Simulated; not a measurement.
# What other settings do to the phonons of VSe2 monolayer (1T)

Aim: a phonon run on VSe2 monolayer (1T) at the usual settings, then tests of other inputs against it.

Method: DFT PBEsol, scalar-relativistic, plane waves, PAW; PAW set soft_1.

Report form: the programs' logs are mostly left out.

## (1) Starting point

The cell holds 3 atoms: 1 V and 2 Se. Cell: a = 3.263 Å, b = 3.263 Å, c = 29.927 Å, α = 90.0°, β = 90.0°, γ = 120.0°. It derives from VSe2. Vacuum lies along c.

## (2) Modes at Γ

The cell comes from relaxations at this level that are not shown. The zone centre comes first: it holds the modes that light can see, as far as symmetry allows. No field response is asked, since the mesh shows no gap.

The input, input.yaml:

```yaml
crystal:
  lattice:
    - [3.263195474, 0.0, 0.0]
    - [-1.631597737, 2.826010178, 0.0]
    - [0.0, 0.0, 29.9272]
  atoms:
    - { symbol: V, position: [0.0, 0.0, 0.3341441899], spin: 0.38 }
    - { symbol: Se, position: [0.3333333333, 0.6666666667, 0.3868907976] }
    - { symbol: Se, position: [0.6666666667, 0.3333333333, 0.2813975822] }
  periodic: [true, true, false]
kpoints:
  mp_grid: { grid: [18, 18, 1] }
hamiltonian:
  xc: pbesol
  pseudopotentials: { kind: paw, paw: { folder: soft_1 }, xc_functional: pbe }
scf:
  occupations: { method: gaussian, width: 0.15 }
output:
  eigenvalues: true
  populations: true
magnetization:
  spin_polarized: true
phonons:
  method: dfpt
```

The run is started by

```sh
$ dft run input.yaml --threads 8 --pin off --max-ram 16384MiB --backend cpu --events-out ev --progress --plain --runs-dir out
```

Run time: 1.8 min. Hardware: 8 threads of Arm Neoverse V2, shared host; peak memory 3.6 GiB; 13 min of CPU time.

This step gave:

* magnetization: 0.3777 μB
* absolute magnetization: 0.4807 μB
* site moments: 0.3477, -0.01604, -0.01604 μB
* gap on the k-mesh: 0 eV
* sum-rule residual before enforcement: 2.56e-5 eV/Å²
* point group: -3m
* area per atom: 3.074 Å²
* highest optical mode at the zone centre (no LO-TO term): 367.5 cm⁻¹
* lowest optical zone-centre mode: 144.6 cm⁻¹

Patterns of degenerate modes are one choice out of their space. The modes at Γ (shares of kinetic energy by element, %):

```csv
mode,frequency (cm⁻¹),symmetry,V %,Se %
1,0.0,acoustic,24,76
2,0.0,acoustic,24,76
3,0.0,acoustic,24,76
4,144.6,Eg,0,100
5,144.6,Eg,0,100
6,212.7,Eu,76,24
7,212.7,Eu,76,24
8,212.8,A1g,0,100
9,367.5,A2u,76,24
```

Displacements in mode 4 (144.6 cm⁻¹), the largest set to 1:
```
V1   0.00  0.00  0.00
Se2  0.00 -1.00  0.00
Se3  0.00  1.00  0.00
```

Displacements in mode 7 (212.7 cm⁻¹), the largest set to 1:
```
V1   0.05  1.00  0.00
Se2 -0.02 -0.32  0.00
Se3 -0.02 -0.32  0.00
```

Before it was imposed, the acoustic sum rule was missed by 2.6e-5 eV/Å². Small misses are needed for a sound result but don't prove that mesh and cutoff are converged. The lowest optical mode is real, 145 cm⁻¹.

## (3) The dispersion

Stability and thermal properties need the whole zone. Linear response on a 4×4×1 q mesh gives force constants as far as a supercell of that size would.

Changes to input.yaml since step 2:

```diff
@@ -11,3 +11,3 @@
 kpoints:
-  mp_grid: { grid: [18, 18, 1] }
+  mp_grid: { grid: [20, 20, 1] }
 hamiltonian:
@@ -24 +24,10 @@
   method: dfpt
+  qmesh: [4, 4, 1]
+  temperatures: { t_max: 1000, t_step: 50 }
+  qpath:
+    path:
+      - [0.0, 0.0, 0.0]
+      - [0.5, 0.0, 0.0]
+      - [0.33333333, 0.33333333, 0.0]
+      - [0.0, 0.0, 0.0]
+    npoints: 10
```

The job ended after 16 min (8 threads; peak memory 9.3 GiB).

This step gave:

| Item | Value |
| --- | --- |
| magnetization | 0.3728 μB |
| absolute magnetization | 0.4758 μB |
| site moments | 0.3438, -0.01607, -0.01607 μB |
| sum-rule residual before enforcement | 9.17e-5 eV/Å² |
| lowest frequency on the path | 0 cm⁻¹ |
| highest frequency on the path or at a solved wavevector | 367.4 cm⁻¹ |
| mean frequency | 169.9 cm⁻¹ |
| highest optical mode at the zone centre (no LO-TO term) | 367.4 cm⁻¹ |
| lowest optical zone-centre mode | 144.3 cm⁻¹ |
| lowest mode on the q mesh (acoustic modes at Γ apart) | 16.77 cm⁻¹ |
| zero-point energy per atom | 31.58 meV |
| heat capacity at 300 K | 23.36 J/(mol atoms K) |
| vibrational entropy at 300 K | 34.63 J/(mol atoms K) |

Frequencies (cm⁻¹) solved at each irreducible wavevector; negative means imaginary. Frequencies by wavevector, by row:

```csv
q in reciprocal lattice units,star,mode 1,mode 2,mode 3,mode 4,mode 5,mode 6,mode 7,mode 8,mode 9
0 0 0,1,0,0,0,144.3,144.3,212.8,213.1,213.1,367.4
0 0.25 0,6,16.8,58,63.8,147.9,170,170.7,176.7,235.6,333.7
0 -0.5 0,3,119.3,124.2,136.6,157.8,171.9,187.2,205.7,251.1,305
0.25 0.25 0,6,91.1,110,120.5,173.5,175.2,195.6,219.7,263.6,283.6
```

Symmetry leaves 4 wavevectors to solve. The lowest mode among them, the acoustic zeros apart, lies at q = (0, 0.25, 0) and is real, 16.8 cm⁻¹.

## (4) Test: looser force threshold

The change under test: looser force threshold. Small displacements give small forces, which a loose threshold can swamp. Against the base run the input also has finite displacements, to which this key belongs, in place of linear response, in the unit cell, a 18×18×1 k mesh and a cap on SCF iterations.

input.yaml, the sections that differ from step 3:

```yaml
kpoints:
  mp_grid: { grid: [18, 18, 1] }
scf:
  occupations: { method: gaussian, width: 0.15 }
  max_iter: 100
output:
  eigenvalues: true
phonons:
  method: fd
  supercell: [1, 1, 1]
  dr2_threshold: 0.0001
  amplitude: 0.002
# crystal, hamiltonian, magnetization: as in step 3
```

The job ended after 29 s (8 threads; peak memory 1.6 GiB; 3.6 min of CPU time).

The run finished. A setting was moved off its sound value on purpose, so it serves as a test and not as the result.

The fault put into the input: a force threshold too loose for the displacement.

## (5) Test: coarser exchange-correlation grid

The change under test: coarser exchange-correlation grid. A coarse grid for exchange and correlation breaks translation symmetry slightly, which shows in the acoustic modes. Against the base run the input also has a 2×2×1 q mesh and a 18×18×1 k mesh.

input.yaml, the sections that differ from step 4:

```yaml
scf:
  occupations: { method: gaussian, width: 0.15 }
output:
  eigenvalues: true
  populations: true
phonons:
  method: dfpt
  qmesh: [2, 2, 1]
  temperatures: { t_max: 1000, t_step: 50 }
  qpath:
    path:
      - [0.0, 0.0, 0.0]
      - [0.5, 0.0, 0.0]
      - [0.33333333, 0.33333333, 0.0]
      - [0.0, 0.0, 0.0]
    npoints: 10
basis:
  xc_grid: 1
# crystal, kpoints, hamiltonian, magnetization: as in step 4
```

The job ended after 4 min (8 threads; peak memory 4.7 GiB).

The run was cut off at the time limit after its SCF cycle had converged; no result of it is taken.

The program's message: “Warning: r”

## (6) Test: listed wavevectors

The change under test: listed wavevectors. Wavevectors can be solved one by one, with no interpolation. Against the base run the input also has a 18×18×1 k mesh.

Changes to input.yaml since step 5:

```diff
@@ -24,12 +24,2 @@
   method: dfpt
-  qmesh: [2, 2, 1]
-  temperatures: { t_max: 1000, t_step: 50 }
-  qpath:
-    path:
-      - [0.0, 0.0, 0.0]
-      - [0.5, 0.0, 0.0]
-      - [0.33333333, 0.33333333, 0.0]
-      - [0.0, 0.0, 0.0]
-    npoints: 10
-basis:
-  xc_grid: 1
+  qpoints: [[0.5, 0, 0], [0.5, 0.5, 0], [0.25, 0, 0]]
```

The job ended after 21 s (8 threads; peak memory 2.1 GiB).

The run ended with an error after its SCF cycle had converged; no result of it is taken.

The program's message: “the 18x18x1 k mesh cannot serve 1 of the 3 requested q, among them q = (0.25, 0, 0) of phonons.qpoints (the mesh's divisions times q: (4.5, 0, 0)), which it misses, and this state has partly filled ba …”

## (7) Results

| Item | Value |
| --- | --- |
| highest optical mode at the zone centre (no LO-TO term), base | 367 cm⁻¹ |
| lowest optical zone-centre mode, base | 144 cm⁻¹ |

With finite displacements and looser force threshold in place of linear response, the modes at Γ move by up to 6.3 cm⁻¹, and the result is not to be trusted. With coarser exchange-correlation grid the run was stopped at its time limit after 240 s, which says nothing on the setting. With listed wavevectors the run ended with an error. The ferromagnetic order comes from parallel starting moments and need not be the ground state. With no gap, or one that is small against the smearing, the frequencies hang on the k mesh and the smearing, most of all near Kohn anomalies. In a sheet or slab the interpolated bending branch near Γ is rough, since the rotational sum rule isn't imposed. The PAW files were made for PBE and serve the other functionals too. A phonon run warned that its eigensolver left some bands unconverged in a pass. The starting cell was built on a prototype and not taken from a measurement. These are harmonic frequencies at zero temperature: anharmonic shifts, linewidths and thermal expansion are left out.

[Logs are printed without paths, hosts, clocks, repeated set-up lines and the standing remarks that a program may print on its own settings, such as how far it seeks lower states.]

[Hosts, paths, dates, database ids (printed as entryN), source tags and the programs' standing remarks are cut or masked in the printed files.]
